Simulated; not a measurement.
# Simulated STM of Fe(110)-(rectangular two-atom cell)-Br, longbridge site

What would an STM show on Fe(110)-(rectangular two-atom cell)-Br, longbridge site at several biases?

Method: plane-wave DFT, PBE, built-in PAW, in the first sound run; inputs show where later runs differ.

### Step 1. The structure

The cell holds 9 atoms: 8 Fe and 1 Br. Cell: a = 4.059 Å, b = 2.870 Å, c = 25.220 Å, α = 90.0°, β = 90.0°, γ = 90.0°. Vacuum lies along c.

### Step 2. Relaxation

The structure is relaxed first, because levels and dipoles at a surface follow the positions of the outer atoms.

input.yaml reads:

```yaml
crystal:
  lattice:
    - [4.058792924, 0.0, 0.0]
    - [0.0, 2.87, 0.0]
    - [0.0, 0.0, 25.2201347418]
  atoms:
    - { symbol: Fe, position: [0.0, 0.0, 0.3370322993], spin: 2.5 }
    - { symbol: Fe, position: [0.5, 0.5, 0.3370322993], spin: 2.5 }
    - { symbol: Fe, position: [0.0, 0.5, 0.4174996117], spin: 2.5 }
    - { symbol: Fe, position: [0.5, 0.0, 0.4174996117], spin: 2.5 }
    - { symbol: Fe, position: [0.0, 0.0, 0.4979669241], spin: 2.5 }
    - { symbol: Fe, position: [0.5, 0.5, 0.4979669241], spin: 2.5 }
    - { symbol: Fe, position: [0.0, 0.5, 0.5784342366], spin: 2.5 }
    - { symbol: Fe, position: [0.5, 0.0, 0.5784342366], spin: 2.5 }
    - { symbol: Br, position: [0.0, 0.0, 0.6629677007] }
magnetization:
  spin_polarized: true
kpoints:
  mp_grid: { grid: [7, 10, 1] }
hamiltonian:
  xc: pbe
scf:
  occupations: { method: fermi_dirac, width: 0.1 }
  convergence: { dr2_threshold: 1.0e-08 }
efield:
  axis: 3
  dipole_correction: true
  ramp_position: 0.97
  ramp_width: 0.06
relax:
  f_tol: 0.015
  max_steps: 90
  constraints: [{ sites: [0, 1, 2, 3] }]
output:
  write_potential: true
  write_density: true
  volumetric_format: npy
```

Run with:

```console
$ dft run input.yaml --threads 8 --pin off --max-ram 12288MiB --backend cpu --events-out ev --progress --plain --runs-dir out
```

Numbers of over 12 decimals in the logs are rounded to 6 here.

Output:

```text
Engine: dft, aarch64-unknown-linux-gnu
Pseudopotentials: kind: paw
Pseudopotential: Fe, paw, valence charge 16, recommended cutoff 420 eV (normal), Fe.paw
Pseudopotential: Br, paw, valence charge 7, recommended cutoff 420 eV (normal), Br.paw
Functional definition: PBE
  parameter kappa = 0.804
  parameter beta = 0.066725
  exchange = pbe_x(kappa = kappa, mu = beta*pi^2/3)
  correlation = pbe_c(beta = beta)
Crystal: 9 atoms, lattice volume = 293.783 Å³
Basis set: ecut = 420 eV, 5757 PW (Γ), exchange–correlation on 60×40×360 points (8 copies of the dense FFT grid, shifted against one another)
Bands: 93, of which v1, the nominal top of the filled ones, is band 68 counted from 1 (67 counted from 0)
Symmetry: 4 space group operations
k-points: 24 of 70
Non-local potential: Fe, projectors of the file, l = 0: 3, l = 1: 2, l = 2: 3, l = 3: 1
Non-local potential: Br, projectors of the file, l = 0: 2, l = 1: 2, l = 2: 2
PAW form: soft (Blöchl's): semilocal exchange-correlation on the pseudo side does not see the compensation charge
PAW one-centre angular grid: Fe, 590 points (default); XC on 64 Gauss nodes
PAW one-centre angular grid: Br, 110 points (default); XC on 64 Gauss nodes
Initial density: superposition of atomic densities (neutral atoms: chi_scale 0, normalization atom)
Starting moments: Σ|m| = 20 μB on 8 of 9 sites
Initial wavefunctions: pseudopotential atomic-orbital guess
Functional: x = pbe(κ = 0.804, μ = 0.219515), c = pbe(β = 0.066725)
SCF iter   1: F=—  HF=-38623.467850 eV  |F-HF|=—  |Δ(HF+E_count)|=         —  Δρ=3.99e-2 (↑1.58e-2 ↓3.99e-2)  dr2=4.01e1  dr2_m=9.78e-1  M=19.345 μB ∫|m|=19.575 μB  β_m=1.00  ethr=3.10e-3  p=-0.000 e·Å  D=-7.29e-7 V/Å  ΔV_dip=0.00 eV  dr2_dipole=6.39e0  V_vac-E_F(+/−)=7.28/7.28 eV  ⟨swp⟩=10.6  Hψ=23185  notcnv=0  defer=101
Mixer restart at iter 1: flushing history
efield: sawtooth ramp at fractional position 0.9700 (set: `efield.ramp_position`, or a place that a band, a saddle search or an elastic batch's reference lends), width 0.0600; the density the first Hamiltonian is built on has a dipole p = -0.000 e·Å; the dipole correction subtracts the counter field D = -7.29e-7 V/Å, which shifts the + side's vacuum level by +0.00 eV against the − side's; the planar-averaged density in the ramp window peaks in size at 1.3e-5 e/Å³
preconditioner: auto → LDOS  [metal: Δε(μ)=0.009 eV  Ē_g=6.837 eV  σ=0.100 eV  W_gap=0.02  n_scr=62 (ndim 8)  ℏωp=18.3 eV  f_vac=0.552  D(μ)=9.36/eV (n_scr^D=62)]
spin=Collinear: LDOS preconditioning applied to the charge; magnetization (m = ρ↑ − ρ↓) channel mixes plain (no charge-response kernel on spin).
SCF iter   2: F=—  HF=-38620.555562 eV  |F-HF|=—  |Δ(HF+E_count)|=    2.91e0  Δρ=1.63e-2 (↑1.63e-2 ↓9.85e-3)  dr2=1.09e1  dr2_m=1.85e-1  M=19.459 μB ∫|m|=20.119 μB  β_m=0.34  ethr=3.10e-3  p=0.011 e·Å  D=6.63e-3 V/Å  ΔV_dip=-0.17 eV  dr2_dipole=3.09e0  V_vac-E_F(+/−)=6.09/6.26 eV  ⟨swp⟩=3.1  Hψ=8549  notcnv=0  defer=301
density mixer auto → msr1: a metal under ldos (density of states about μ 2.42 of a free-electron gas's, 62 screened modes)
SCF iter   3: F=—  HF=-38622.888135 eV  |F-HF|=—  |Δ(HF+E_count)|=    2.33e0  Δρ=6.38e-3 (↑6.38e-3 ↓4.81e-3)  dr2=1.26e0  dr2_m=3.76e-2  M=19.398 μB ∫|m|=20.244 μB  β_m=0.40  ethr=3.10e-3  p=0.036 e·Å  D=2.23e-2 V/Å  ΔV_dip=-0.56 eV  dr2_dipole=4.37e-1  V_vac-E_F(+/−)=5.00/5.57 eV  ⟨swp⟩=2.6  Hψ=6335  notcnv=0  defer=294
SCF iter   4: F=—  HF=-38624.344888 eV  |F-HF|=—  |Δ(HF+E_count)|=    1.46e0  Δρ=4.88e-3 (↑4.88e-3 ↓3.58e-3)  dr2=1.10e-1  dr2_m=3.41e-2  M=19.591 μB ∫|m|=20.493 μB  β_m=0.61  ethr=9.32e-4  p=0.047 e·Å  D=2.91e-2 V/Å  ΔV_dip=-0.73 eV  dr2_dipole=6.47e-3  V_vac-E_F(+/−)=4.41/5.14 eV  ⟨swp⟩=2.8  Hψ=6976  notcnv=0  defer=296
SCF iter   5: F=—  HF=-38624.847511 eV  |F-HF|=—  |Δ(HF+E_count)|=         —  Δρ=7.89e-3 (↑7.89e-3 ↓5.24e-3)  dr2=5.09e-2  dr2_m=1.10e-1  M=20.264 μB ∫|m|=21.126 μB  β_m=0.61  ethr=8.12e-5  p=0.036 e·Å  D=2.22e-2 V/Å  ΔV_dip=-0.56 eV  dr2_dipole=1.06e-2  V_vac-E_F(+/−)=4.41/4.97 eV  ⟨swp⟩=2.7  Hψ=9091  notcnv=0  defer=306
SCF iter   6: F=—  HF=-38624.895159 eV  |F-HF|=—  |Δ(HF+E_count)|=   4.76e-2  Δρ=3.20e-3 (↑3.20e-3 ↓2.68e-3)  dr2=1.17e-2  dr2_m=2.05e-2  M=20.260 μB ∫|m|=21.144 μB  β_m=0.80  ethr=3.77e-5  p=0.027 e·Å  D=1.67e-2 V/Å  ΔV_dip=-0.42 eV  dr2_dipole=6.94e-4  V_vac-E_F(+/−)=4.46/4.88 eV  ⟨swp⟩=2.5  Hψ=8282  notcnv=0  defer=306
SCF iter   7: F=—  HF=-38624.925714 eV  |F-HF|=—  |Δ(HF+E_count)|=   3.06e-2  Δρ=3.94e-3 (↑3.94e-3 ↓1.23e-3)  dr2=6.89e-2  dr2_m=8.80e-3  M=20.363 μB ∫|m|=21.257 μB  β_m=0.59  ethr=8.67e-6  p=0.019 e·Å  D=1.20e-2 V/Å  ΔV_dip=-0.30 eV  dr2_dipole=6.67e-3  V_vac-E_F(+/−)=4.50/4.80 eV  ⟨swp⟩=3.0  Hψ=9475  notcnv=0  defer=306
SCF iter   8: F=—  HF=-38624.909597 eV  |F-HF|=—  |Δ(HF+E_count)|=   1.61e-2  Δρ=3.57e-4 (↑3.57e-4 ↓2.02e-4)  dr2=5.13e-4  dr2_m=1.24e-4  M=20.327 μB ∫|m|=21.228 μB  β_m=0.60  ethr=8.67e-6  p=0.016 e·Å  D=1.01e-2 V/Å  ΔV_dip=-0.25 eV  dr2_dipole=3.11e-5  V_vac-E_F(+/−)=4.51/4.76 eV  ⟨swp⟩=2.9  Hψ=8720  notcnv=0  defer=306
SCF iter   9: F=—  HF=-38624.909590 eV  |F-HF|=—  |Δ(HF+E_count)|=   6.31e-6  Δρ=2.14e-4 (↑2.14e-4 ↓1.37e-4)  dr2=1.74e-4  dr2_m=5.39e-5  M=20.333 μB ∫|m|=21.235 μB  β_m=0.60  ethr=3.80e-7  p=0.016 e·Å  D=9.68e-3 V/Å  ΔV_dip=-0.24 eV  dr2_dipole=2.98e-5  V_vac-E_F(+/−)=4.51/4.75 eV  ⟨swp⟩=3.1  Hψ=8021  notcnv=0  defer=306
SCF iter  10: F=—  HF=-38624.909586 eV  |F-HF|=—  |Δ(HF+E_count)|=   4.60e-6  Δρ=6.26e-5 (↑4.35e-5 ↓6.26e-5)  dr2=1.85e-5  dr2_m=4.29e-6  M=20.335 μB ∫|m|=21.238 μB  β_m=0.62  ethr=1.29e-7  p=0.015 e·Å  D=9.24e-3 V/Å  ΔV_dip=-0.23 eV  dr2_dipole=1.24e-6  V_vac-E_F(+/−)=4.50/4.74 eV  ⟨swp⟩=2.5  Hψ=6866  notcnv=0  defer=306
SCF iter  11: F=—  HF=-38624.909587 eV  |F-HF|=—  |Δ(HF+E_count)|=   1.39e-6  Δρ=5.10e-5 (↑5.10e-5 ↓1.73e-5)  dr2=5.38e-6  dr2_m=2.54e-6  M=20.337 μB ∫|m|=21.240 μB  β_m=0.61  ethr=1.37e-8  p=0.015 e·Å  D=8.96e-3 V/Å  ΔV_dip=-0.23 eV  dr2_dipole=4.95e-7  V_vac-E_F(+/−)=4.50/4.73 eV  ⟨swp⟩=3.2  Hψ=8753  notcnv=0  defer=306
SCF iter  12: F=—  HF=-38624.909587 eV  |F-HF|=—  |Δ(HF+E_count)|=   5.73e-7  Δρ=1.18e-5 (↑1.18e-5 ↓6.22e-6)  dr2=4.99e-7  dr2_m=1.34e-7  M=20.337 μB ∫|m|=21.241 μB  β_m=0.66  ethr=3.98e-9  p=0.014 e·Å  D=8.88e-3 V/Å  ΔV_dip=-0.22 eV  dr2_dipole=1.86e-7  V_vac-E_F(+/−)=4.50/4.73 eV  ⟨swp⟩=2.8  Hψ=7461  notcnv=0  defer=306
[...]
spin=Collinear: LDOS preconditioning applied to the charge; magnetization (m = ρ↑ − ρ↓) channel mixes plain (no charge-response kernel on spin).
SCF iter   2: F=—  HF=-38624.975791 eV  |F-HF|=—  |Δ(HF+E_count)|=   1.99e-4  Δρ=1.41e-4 (↑1.39e-4 ↓1.41e-4)  dr2=9.54e-5  dr2_m=1.01e-5  M=20.043 μB ∫|m|=20.939 μB  β_m=0.34  ethr=2.10e-7  p=0.034 e·Å  D=2.07e-2 V/Å  ΔV_dip=-0.52 eV  dr2_dipole=2.15e-5  V_vac-E_F(+/−)=4.20/4.72 eV  ⟨swp⟩=2.8  Hψ=8593  notcnv=0  defer=316
density mixer auto → msr1: a metal under ldos (density of states about μ 2.30 of a free-electron gas's, 62 screened modes)
SCF iter   3: F=—  HF=-38624.975795 eV  |F-HF|=—  |Δ(HF+E_count)|=   3.17e-6  Δρ=1.10e-4 (↑1.10e-4 ↓7.00e-5)  dr2=3.30e-5  dr2_m=8.24e-6  M=20.042 μB ∫|m|=20.938 μB  β_m=0.67  ethr=7.06e-8  p=0.033 e·Å  D=2.06e-2 V/Å  ΔV_dip=-0.52 eV  dr2_dipole=7.10e-6  V_vac-E_F(+/−)=4.20/4.72 eV  ⟨swp⟩=2.0  Hψ=5599  notcnv=0  defer=316
SCF iter   4: F=—  HF=-38624.975818 eV  |F-HF|=—  |Δ(HF+E_count)|=   2.37e-5  Δρ=5.48e-5 (↑5.48e-5 ↓2.37e-5)  dr2=8.44e-6  dr2_m=2.79e-6  M=20.042 μB ∫|m|=20.938 μB  β_m=0.64  ethr=2.45e-8  p=0.033 e·Å  D=2.05e-2 V/Å  ΔV_dip=-0.52 eV  dr2_dipole=1.31e-10  V_vac-E_F(+/−)=4.21/4.72 eV  ⟨swp⟩=2.1  Hψ=7846  notcnv=0  defer=316
SCF iter   5: F=—  HF=-38624.975817 eV  |F-HF|=—  |Δ(HF+E_count)|=   1.56e-6  Δρ=2.67e-5 (↑2.67e-5 ↓1.74e-5)  dr2=1.41e-6  dr2_m=1.02e-6  M=20.042 μB ∫|m|=20.938 μB  β_m=0.71  ethr=6.25e-9  p=0.033 e·Å  D=2.05e-2 V/Å  ΔV_dip=-0.52 eV  dr2_dipole=1.14e-8  V_vac-E_F(+/−)=4.21/4.72 eV  ⟨swp⟩=3.0  Hψ=8065  notcnv=0  defer=316
SCF iter   6: F=—  HF=-38624.975817 eV  |F-HF|=—  |Δ(HF+E_count)|=   3.14e-7  Δρ=1.13e-5 (↑1.13e-5 ↓8.55e-6)  dr2=7.14e-7  dr2_m=7.43e-8  M=20.042 μB ∫|m|=20.938 μB  β_m=0.64  ethr=1.04e-9  p=0.033 e·Å  D=2.05e-2 V/Å  ΔV_dip=-0.52 eV  dr2_dipole=6.91e-8  V_vac-E_F(+/−)=4.21/4.72 eV  ⟨swp⟩=2.9  Hψ=8479  notcnv=0  defer=316
SCF iter   7: F=—  HF=-38624.975817 eV  |F-HF|=—  |Δ(HF+E_count)|=   1.43e-7  Δρ=2.51e-6 (↑1.65e-6 ↓2.51e-6)  dr2=3.27e-8  dr2_m=5.77e-9  M=20.042 μB ∫|m|=20.938 μB  β_m=0.64  ethr=5.29e-10  p=0.033 e·Å  D=2.05e-2 V/Å  ΔV_dip=-0.52 eV  dr2_dipole=4.66e-9  V_vac-E_F(+/−)=4.21/4.72 eV  ⟨swp⟩=2.3  Hψ=6974  notcnv=0  defer=316
SCF iter   8: F=—  HF=-38624.975817 eV  |F-HF|=—  |Δ(HF+E_count)|=   9.80e-9  Δρ=2.04e-6 (↑2.04e-6 ↓8.64e-7)  dr2=1.45e-8  dr2_m=3.09e-9  M=20.042 μB ∫|m|=20.938 μB  β_m=0.53  ethr=2.42e-11  p=0.033 e·Å  D=2.05e-2 V/Å  ΔV_dip=-0.52 eV  dr2_dipole=1.01e-9  V_vac-E_F(+/−)=4.21/4.72 eV  ⟨swp⟩=2.8  Hψ=8884  notcnv=0  defer=316
SCF iter   9: F=—  HF=-38624.975817 eV  |F-HF|=—  |Δ(HF+E_count)|=  4.15e-10  Δρ=3.74e-7 (↑3.74e-7 ↓3.08e-7)  dr2=2.71e-10  dr2_m=2.34e-10  M=20.042 μB ∫|m|=20.938 μB  β_m=0.63  ethr=1.07e-11  p=0.033 e·Å  D=2.05e-2 V/Å  ΔV_dip=-0.52 eV  dr2_dipole=1.62e-11  V_vac-E_F(+/−)=4.21/4.72 eV  ⟨swp⟩=2.5  Hψ=7616  notcnv=0  defer=316
SCF iter  10: F=-38624.975817 eV  HF=-38624.975817 eV  |F-HF|=4.07e-10  |Δ(HF+E_count)|=   7.41e-9  Δρ=4.94e-7 (↑3.09e-7 ↓4.94e-7)  dr2=2.19e-9  dr2_m=1.31e-10  M=20.042 μB ∫|m|=20.938 μB  ethr=1.00e-12  p=0.033 e·Å  D=2.05e-2 V/Å  ΔV_dip=-0.52 eV  dr2_dipole=6.01e-11  V_vac-E_F(+/−)=4.21/4.72 eV  ⟨swp⟩=6.2  Hψ=24563  notcnv=0
SCF 4 converged in 10 iterations: F = -38624.975817 eV  dr2 = 2.19e-9
relax step   4: F+E_penalty+E_count = -38624.97581693 eV  Δ(F+E_penalty+E_count) = -2.771e-4 eV  max|allowed force component| = 1.218e-2 eV/Å  Δτ_max = 0.0099 Å  (10 SCF iters, accepted)
NSCF: frozen V_eff on 24 k-points
the band table was solved once a step of the walk had ended and its energy, with any forces and stress, was formed, with the checks that follow a solve (25500 applications of the Hamiltonian). They found nothing against the state; the energy, forces and stress were not computed again (output.eigenvalues in the input reference)
WARN: The output density's exchange-correlation potential varies sharply where the density is thin. Do not read a vacuum level from v_tot or v_xc, or from such a field of the output density. On a cell that repeats whose density bears no net charge and no dipole along the vacuum's axis use v_es (v_loc + v_h of the components); under efield.dipole_correction with no amplitude use v_es + v_field, which holds any externa [...]
SCF converged after 10 iterations
Magnetization: 20.0421 μB (77.5210 up, 57.4790 down)
Absolute magnetization: 20.9381 μB (∫|ρ↑−ρ↓|, with the PAW one-centre terms)
Spin contamination: 0.3786 ħ² per cell (⟨S²⟩ above its minimum at these occupations)
Per-site moments (μB) at R_I (Å): [(2.658342, 1.025266), (2.647483, 1.025266), (2.383935, 1.013968), (2.423201, 1.019470), (2.295901, 1.005541), (2.408816, 1.019470), (2.424067, 1.005541), (2.773111, 1.019669), (0.088316, 1.016190)]
Free energy (F): -38624.975817 eV
Harris-Foulkes:  -38624.975817 eV  (|F-HF|=4.07e-10)
Internal energy: -38624.702572 eV  (E = F + TS)
E sigma→0 (E₀):  -38624.839195 eV
Entropy (-TS):   -0.273245 eV (-30.361 meV/atom)
Fermi energy:    3.716515 eV
Dipole field:    D = 0.020505 V/Å  (p = 0.033291 e·Å, saw-weighted, corrected)
Work function:   Φ+ = 4.2061 eV   Φ− = 4.7232 eV
Levels:          The Fermi level and band energies are counted from a zero that moves with the ramp; work functions are not
--- Per-component energies (eV) ---
  E_band       = -3614.167256
  E_kinetic    = 2927.442320
  E_local      = -278092.697075  (includes V_loc(G=0)·N_el)
  E_nonlocal   = 1838.369863
  E_hartree    = 136720.231218
  E_xc         = -1200.142437
  E_vxc        = -1307.929227  (∫ρ·V_xc dr)
  E_paw        = -13189.397017  (= ΣΔE_a)
  E_vpaw       = -2422.128298  (= ΣTr[D̂ρ^β])
  E_aug_tail   = 0.006365  (compensation charges beyond the density's cutoff)
  E_efield     = 0.000341  (sawtooth field / dipole correction)
  E_vefield    = 2.298546  (∫n·V_field dr)
  E_ewald      = 112371.483850
  E_smearing   = -0.273245  (= −TS)
  E_closure    = -0.000000  (closes the sum)
  Σ components = -38624.975817   (vs F -38624.975817, Δ=0.00e0)
--- Forces (eV/Å), atoms counted from 1 ---
  atom   1  Fe     0.00000000     0.00000000     0.24947993
  atom   2  Fe     0.00000000     0.00000000     0.23421270
  atom   3  Fe     0.00000000     0.00000000    -0.24850106
  atom   4  Fe     0.00000000     0.00000000    -0.23513472
  atom   5  Fe     0.00000000     0.00000000     0.01217591
  atom   6  Fe     0.00000000     0.00000000    -0.00925519
  atom   7  Fe     0.00000000     0.00000000     0.00123274
  atom   8  Fe     0.00000000     0.00000000    -0.00264508
  atom   9  Br     0.00000000     0.00000000    -0.00157279
  max |Σ_I F_I| component: 7.55e-6 eV/Å
--- Band table (eV; the first three rows and the last of 48) ---
  k-point 0 ↑: bands = [... 64 lower, 2.4920, 2.5602, 2.5615, 2.6235, 2.6268, 2.7172, 2.7728, 3.1694, ... 21 higher]
  k-point 1 ↑: bands = [... 64 lower, 2.5074, 2.5311, 2.5721, 2.5833, 2.6079, 2.7197, 2.7301, 2.9879, ... 21 higher]
  k-point 2 ↑: bands = [... 64 lower, 2.4332, 2.5156, 2.5688, 2.6314, 2.6345, 2.6441, 2.6931, 2.7249, ... 21 higher]
  k-point 23 ↓: bands = [... 64 lower, 5.3048, 5.3849, 5.3878, 5.4586, 5.5522, 5.6696, 5.7223, 5.7516, ... 21 higher]
--- Relaxed structure (4 steps of the walk, 4 accepted, 0 SCFs on fresh bases) ---
  F+E_penalty+E_count = -38624.97581693 eV   max|allowed force component| = 1.218e-2 eV/Å
  atoms:
    - { symbol: Fe, position: [0.0, 0.0, 0.337032] }
    - { symbol: Fe, position: [0.5, 0.500000, 0.337032] }
    - { symbol: Fe, position: [0.0, 0.500000, 0.417500] }
    - { symbol: Fe, position: [0.5, 0.0, 0.417500] }
    - { symbol: Fe, position: [0.0, 0.0, 0.496633] }
    - { symbol: Fe, position: [0.5, 0.500000, 0.497284] }
    - { symbol: Fe, position: [0.0, 0.500000, 0.574767] }
    - { symbol: Fe, position: [0.5, 0.0, 0.577091] }
    - { symbol: Br, position: [0.0, 0.0, 0.654163] }
```

Elapsed: 3.5 min, on 8 threads of Arm Neoverse N1, shared host; peak memory 1.9 GiB; 27 min of CPU time.

Relaxation path:

| step | energy less that of the first step (eV) | largest force component (eV/Å) |
| --- | --- | --- |
| 1 | 0.0000 | 0.6872 |
| 2 | -0.0578 | 0.2255 |
| 3 | -0.0660 | 0.0686 |
| 4 | -0.0662 | 0.0122 |

The run keeps the 4 symmetry operations that it works with, so distortions that break them were not tested.

The atoms that moved most (Å):

| atom | dx | dy | dz | length |
| --- | --- | --- | --- | --- |
| Br9 | 0.000 | 0.000 | -0.222 | 0.222 |
| Fe7 | 0.000 | 0.000 | -0.092 | 0.092 |
| Fe8 | 0.000 | 0.000 | -0.034 | 0.034 |
| Fe5 | 0.000 | 0.000 | -0.034 | 0.034 |
| Fe6 | 0.000 | 0.000 | -0.017 | 0.017 |

This step gave:

* energy at zero smearing: -38624.8392 eV
* total moment: 20.04 μB
* work function, upper face: 4.206 eV
* work function, lower face: 4.723 eV
* dipole along the normal: 0.03329 e·Å
* step between the vacuum levels: -0.5171 eV

Site moment by atom:

| atom | site moment (μB) |
| --- | --- |
| Fe1 | 2.66 |
| Fe2 | 2.65 |
| Fe3 | 2.38 |
| Fe4 | 2.42 |
| Fe5 | 2.30 |
| Fe6 | 2.41 |
| Fe7 | 2.42 |
| Fe8 | 2.77 |
| Br9 | 0.09 |

The relaxation took 4 steps and lowered the energy by 0.066 eV; the largest force on the free atoms ends at 0.012 eV/Å.

The work function of the upper face is 4.21 eV.

[end of part 1 of 4]

[Logs are printed without paths, hosts, clocks, repeated set-up lines and the standing remarks that a program may print on its own settings, such as how far it seeks lower states.]

[Hosts, paths, dates, database ids (printed as entryN), source tags and the programs' standing remarks are cut or masked in the printed files.]
